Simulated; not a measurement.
# A bimetallic surface: Pt on Al(100), under the top layer, both faces, part 2 of 3

Wanted: the photoemission signature of Pt on Al(100), under the top layer, both faces. Spin–orbit coupling is left out of the bands throughout.

DFT, PBEsol, plane-wave PAW, default files, scalar-relativistic.

So far, work function, upper face (eV): step 2 (the clean face) 4.33; step 3 (relaxation) 4.80.

### Step 4. Layer-resolved bands, DOS and potential (continued)

This run's widths, added to any smearing of the DOS itself: Gaussian 0.3 eV, Lorentzian 0.1 eV plus 0.05 an eV of depth. Intensity against binding energy, zero at the Fermi level; values in % of the maximum within 13 eV:

```
binding energy (eV)  21.2 eV  40.8 eV  150 eV  1486.7 eV  9251.7 eV
               -1.0    0.815    0.862    1.58      0.832      0.836
               -0.5     1.36     1.48    3.24       1.40       1.40
                0.0     12.8     14.7    43.5       13.4       13.5
                0.5     14.2     17.0    57.5       15.0       15.0
                1.0     9.18     10.9    36.0       9.62       9.75
                1.5     13.0     14.5    37.0       13.4       13.6
                2.0     21.6     22.9    43.0       21.9       21.9
                2.5     40.0     40.8    53.7       40.2       40.0
                3.0     79.8     80.0    83.3       79.8       79.6
                3.5     94.0     94.0    94.4       94.0       94.1
                4.0     59.7     60.1    65.7       59.7       59.7
                4.5     58.9     59.4    65.3       58.8       58.7
                5.0     62.7     62.9    67.1       62.7       63.0
                5.5     69.2     69.6    78.0       69.7       69.7
                6.0     54.2     54.9    69.8       55.0       55.0
                6.5     36.2     37.3    57.1       37.1       37.2
                7.0     25.6     26.9    50.0       26.7       27.0
                7.5     22.0     23.5    52.6       23.6       24.0
                8.0     11.5     12.5    33.4       12.8       13.4
                8.5     5.66     6.20    18.8       6.53       7.39
                9.0     3.44     3.88    14.4       4.22       5.20
                9.5     2.31     2.67    11.8       3.04       4.06
               10.0     1.60     1.86    8.84       2.23       3.16
               10.5     1.11     1.26    5.95       1.61       2.36
               11.0    0.801    0.929    4.54       1.27       1.95
               11.5        -    0.693    3.08      0.933       1.42
               12.0        -    0.508    1.59      0.599      0.788
               12.5        -    0.407    1.01      0.445      0.528
               13.0        -    0.343   0.755      0.364      0.412
```

Maxima picked by a test of local sharpness, so broad peaks and shoulders can be missing; peaks within 0.45 eV of a curve's cut are left out. Valence peaks, by row:

```
photon energy (eV)  binding energy (eV)  height (% of the maximum within 13 eV)  main shell  its share (%)
              21.2                  5.4                                    69.8       Pt 5d          98.98
              21.2                  4.3                                   61.22       Pt 5d          99.06
              21.2                 3.35                                     100       Pt 5d           99.3
              21.2                  0.2                                   18.47       Pt 5d          91.61
              40.8                  5.4                                   70.11       Pt 5d          97.33
              40.8                  4.3                                   61.71       Pt 5d          97.06
              40.8                 3.35                                     100       Pt 5d          98.09
              40.8                  0.2                                   21.84       Pt 5d          76.53
               150                 7.45                                   52.93       Al 3s          43.03
               150                  5.6                                   78.46       Pt 5d          66.52
               150                  4.3                                   68.34       Pt 5d          69.01
               150                 3.35                                     100       Pt 5d          77.24
               150                 1.25                                    37.3       Al 3p          52.46
               150                 0.25                                   73.06       Al 3p           50.1
              1487                  5.4                                   70.11       Pt 5d          98.03
              1487                  4.3                                   61.07       Pt 5d          98.77
              1487                 3.35                                     100       Pt 5d          98.79
              1487                  0.2                                    19.5       Pt 5d          86.29
              9252                  5.4                                   70.22       Pt 5d          97.38
              9252                  4.3                                   60.97       Pt 5d          98.45
              9252                 3.35                                     100       Pt 5d          98.29
              9252                  0.2                                   19.54       Pt 5d           85.7
```

The planar mean, electrostatic potential oscillates, so the rows of the table below give means over windows of 1 Å about each position, cut where the curve ends. Its maxima inside the range that stand out by 2 % of the span (Å: eV): 8.4: -4.43, 10.3: -6.03, 11.8: -6.03, 13.7: -4.43. Its minima: 7.7: -6.14, 9.4: -20.0, 11.0: -6.65, 12.7: -20.0, 14.4: -6.14.

From the Fermi level. The planar mean, electrostatic potential by z; means over each step:

z (Å), planar mean, electrostatic potential (eV) and a bar from the least value:
```
        0        4.8 ##############################
        1        4.8 ##############################
        2        4.8 ##############################
        3        4.8 ##############################
        4        4.8 ##############################
        5        4.7 ##############################
        6        3.3 ############################
        7       -3.6 ##################
        8       -5.5 ###############
        9      -14.6 ##
       10      -11.0 #######
       11       -6.6 #############
       12      -10.0 ########
       13      -15.6 
       14       -5.5 ###############
       15       -4.2 #################
       16        3.0 ###########################
       17        4.6 ##############################
       18        4.8 ##############################
       19        4.8 ##############################
       20        4.8 ##############################
       21        4.8 ##############################
```

The intensity has structure finer than the step of the table below, so its rows give means over 0.5 eV, whole bins alone (the curve runs from -13.4 to 1.38 eV). Peaks (eV: height): Al K-beta -0.42: 99.7; Al K-beta, E along x -4.12: 84.0, -0.33: 69.9; Al K-beta, E along y -4.12: 84.0, -0.33: 69.9; Al K-beta, E along z -5.72: 64.8, -0.42: 157; Al L2,3 -7.62: 99.7, -0.33: 71.1.

Shapes are the site's partial DOS without matrix elements, which overweights lines from ligand s bands. The intensity by emission energy less the core level's binding energy, zero at the Fermi level; means over each step; values in % of the unpolarised maximum:

```
emission energy less the core level's binding energy (eV)  Al K-beta  Al K-beta, E along x  Al K-beta, E along y  Al K-beta, E along z  Al L2,3  Pt L-beta5
                                                    -13.0       1.97                  2.07                  2.07                  1.75     1.23        13.2
                                                    -12.5       2.62                  2.74                  2.74                  2.38     1.96        14.8
                                                    -12.0       3.89                  4.01                  4.01                  3.64     4.26        16.8
                                                    -11.5       6.31                  6.55                  6.55                  5.84     9.65        19.1
                                                    -11.0       9.85                  10.5                  10.5                  8.52     14.1        21.9
                                                    -10.5       14.4                  15.3                  15.3                  12.5     17.0        25.3
                                                    -10.0       20.2                  20.8                  20.8                  19.1     22.0        29.4
                                                     -9.5       26.3                  27.1                  27.1                  24.6     26.5        34.2
                                                     -9.0       31.7                  34.0                  34.0                  27.1     30.4        40.0
                                                     -8.5       37.7                  42.3                  42.3                  28.5     40.5        46.6
                                                     -8.0       47.0                  54.8                  54.8                  31.3     74.0        54.1
                                                     -7.5       56.2                  65.3                  65.3                  38.1     94.2        62.3
                                                     -7.0       58.6                  63.6                  63.6                  48.5     68.7        70.8
                                                     -6.5       59.9                  61.7                  61.7                  56.1     61.3        79.1
                                                     -6.0       63.7                  64.5                  64.5                  62.1     61.4        86.7
                                                     -5.5       69.3                  72.6                  72.6                  62.6     42.0        92.9
                                                     -5.0       69.6                  76.3                  76.3                  56.3     17.4        97.4
                                                     -4.5       71.4                  80.8                  80.8                  52.6     10.9        99.6
                                                     -4.0       71.3                  83.6                  83.6                  46.6     13.3        99.5
                                                     -3.5       69.4                  82.6                  82.6                  43.1     22.8        96.7
                                                     -3.0       68.4                  79.8                  79.8                  45.6     26.0        91.4
                                                     -2.5       70.4                  76.8                  76.8                  57.4     26.1        84.1
                                                     -2.0       72.1                  68.7                  68.7                  78.7     29.9        75.5
                                                     -1.5       72.3                  58.0                  58.0                   101     31.4        66.6
                                                     -1.0       80.1                  56.6                  56.6                   127     32.7        58.1
                                                     -0.5       95.8                  66.9                  66.9                   151     57.0        50.2
                                                      0.0       70.3                  50.6                  50.6                   103     42.4        43.2
                                                      0.5       22.1                  16.5                  16.5                  30.5     3.23        37.1
                                                      1.0       8.17                  6.45                  6.45                  11.0    0.526        31.8
```

Sums over each group's atoms; left-over states aren't shared out by site. Site centres, by row:

```
       group  element  shell  occupied states  centre of occupied part (eV)  centre up to the window's top (eV)
     layer 1       Al     3s            4.159                        -5.026                              -3.166
     layer 1       Al     3p            7.824                        -3.606                              -1.495
     layer 2       Pt     6s            2.946                        -6.684                              -3.715
     layer 2       Pt     5d            36.19                        -4.385                              -4.048
     layer 3       Al     3s            3.301                        -7.366                              -3.474
     layer 3       Al     3p            8.589                        -5.421                              -3.473
other layers       Pt     6s            2.946                        -6.684                              -3.715
other layers       Pt     5d            36.19                        -4.385                              -4.048
other layers       Al     3s            4.159                        -5.026                              -3.166
other layers       Al     3p            7.824                        -3.606                              -1.495
```

Window up to 3.5 eV. Shell moments, by row:

```
element  shell  occupied states an atom  centre of occupied part (eV)  rms width of occupied part (eV)  centre up to the window's top (eV)  rms width up to the window's top (eV)
     Al     3s                   0.9682                        -5.691                            3.133                              -3.265                                  4.446
     Al     3p                     2.02                        -4.249                            2.898                              -2.116                                  3.717
     Pt     6s                   0.7364                        -6.684                            3.251                              -3.715                                  5.066
     Pt    6p*                   0.2366                        -3.626                            2.386                             -0.3422                                  3.401
     Pt     5d                    9.047                        -4.385                            1.716                              -4.048                                  2.154
```

Table of broadened DOS, unweighted empty DOS by E, zero at the Fermi level; read off at these points:

```
E (eV)  broadened DOS, unweighted empty DOS (states/eV/cell)
 -0.93                                                1.3e-4
 -0.82                                                9.4e-4
 -0.72                                               0.00561
 -0.62                                                0.0274
 -0.53                                                 0.109
 -0.42                                                 0.354
 -0.33                                                 0.946
 -0.23                                                  2.09
 -0.12                                                  3.84
 -0.03                                                  5.95
  0.07                                                  7.91
  0.17                                                  9.23
  0.28                                                  9.78
  0.38                                                  9.75
  0.47                                                  9.43
  0.57                                                  9.01
  0.68                                                  8.58
  0.78                                                  8.20
  0.88                                                  7.93
  1.07                                                  7.63
  1.18                                                  7.43
  1.27                                                  7.19
  1.38                                                  6.98
  1.48                                                  6.83
  1.57                                                  6.72
  1.68                                                  6.58
  1.77                                                  6.41
  1.88                                                  6.21
  1.98                                                  5.95
  2.08                                                  5.60
  2.17                                                  5.09
  2.27                                                  4.48
  2.38                                                  3.92
  2.48                                                  3.63
  2.58                                                  3.83
  2.67                                                  4.66
  2.77                                                  6.10
  2.88                                                  7.93
```

Recipe: projected DOS times atomic cross section and asymmetry factor (unpolarised light, 54.7° from the beam), occupied states only, Fermi edge at 77 K, a Lorentzian width of 0.1 eV growing by 0.05 eV per eV of binding energy, and a resolution of 0.3 eV. Each atom is damped by exp[−depth/(λ cos θ)], θ = 75° from the normal, λ from the universal curve. Curves are cut 10 eV under the photon energy, above any shell that the free atom's threshold puts out of reach, or at the lower edge of the window: 11.2 eV at 21.2 eV, 13.4 eV at 40.8 eV, 13.4 eV at 150 eV, 13.4 eV at 1486.7 eV and 13.4 eV at 9251.7 eV. A star in tables and legends marks shells that hold the states left over by the projection (1.3 % of the filled ones), a stand-in for orbitals that the files don't project on. Matrix elements of the solid and inelastic losses aren't modelled, nor non-dipole terms, which matter above 3 keV.

How the area divides among the shells (%):

```
shell  21.2 eV  40.8 eV  150 eV  1486.7 eV  9251.7 eV
Al 3s      1.0      2.6    21.4        2.9        2.1
Al 3p      0.9      3.4    27.3        0.7        0.1
Pt 6s      0.1      0.0     1.1        0.9        3.6
Pt 5d     97.8     93.9    50.2       95.4       93.9
```

Regions along c: top from 12.3 to 18.5 Å, middle from 9.8 to 12.3 Å.

States with weight above 0.08 nearest the zero at M of the zone, within the window kept, -7.9 to 3.8 eV (levels that the program groups as degenerate share a row):

```
E (eV)  weight, total  weight, top  weight, middle
 -3.03           1.00         0.37            0.27
 -1.85           2.00         0.67            0.66
 -0.76           1.00         0.46            0.08
 -0.75           1.00         0.46            0.08
 -0.06           2.00         0.77            0.47
  1.24           1.00         0.32            0.35
  1.98           1.00         0.47            0.05
  2.10           1.00         0.26            0.48
  2.96           1.00         0.47            0.06
  3.00           1.00         0.44            0.13
```

States with weight above 0.08 nearest the zero at Γ of the zone, within the window kept, -7.9 to 3.8 eV (levels that the program groups as degenerate share a row):

```
E (eV)  weight, total  weight, top  weight, middle
 -6.21           1.00         0.43            0.15
 -6.21           1.00         0.36            0.27
 -6.05           1.00         0.44            0.12
 -3.48           2.00         0.66            0.69
 -3.07           2.00         0.71            0.58
 -2.43           1.00         0.34            0.32
 -2.08           1.00         0.45            0.10
 -2.04           1.00         0.45            0.09
 -1.47           1.00         0.45            0.09
 -0.13           1.00         0.33            0.33
```

States with weight above 0.08 nearest the zero at X of the zone, within the window kept, -7.9 to 3.8 eV (levels that the program groups as degenerate share a row):

```
E (eV)  weight, total  weight, top  weight, middle
 -3.70           1.00         0.44            0.12
 -3.36           1.00         0.37            0.26
 -3.08           1.00         0.34            0.33
 -2.73           1.00         0.36            0.28
 -0.71           1.00         0.41            0.18
 -0.47           1.00         0.47            0.07
 -0.29           1.00         0.47            0.06
 -0.04           1.00         0.41            0.17
  1.76           1.00         0.35            0.30
  3.52           1.00         0.46            0.07
```

The largest force component on a free atom is 0.019 eV/Å, so the atoms are at rest for these settings too. At the Fermi level the DOS is 15.45 states/eV a cell, and on the broadened curves Al 3p holds 42 % of the total there.

The run (SCF, states at listed k-points and DOS, PBEsol, Al3Pt2, 20 atoms, k-mesh 8×8×1, cutoff 420 eV) took 64 s on 4 threads of Arm Neoverse V2, shared host.

(Continued in part 3 of 3.)

[Logs are printed without paths, hosts, clocks, repeated set-up lines and the standing remarks that a program may print on its own settings, such as how far it seeks lower states.]

[Hosts, paths, dates, database ids (printed as entryN), source tags and the programs' standing remarks are cut or masked in the printed files.]

[Maps of the electrostatic potential energy from the program leave out the sawtooth potential of an applied field or a dipole correction, so their vacuum need not be flat; work functions include it.]
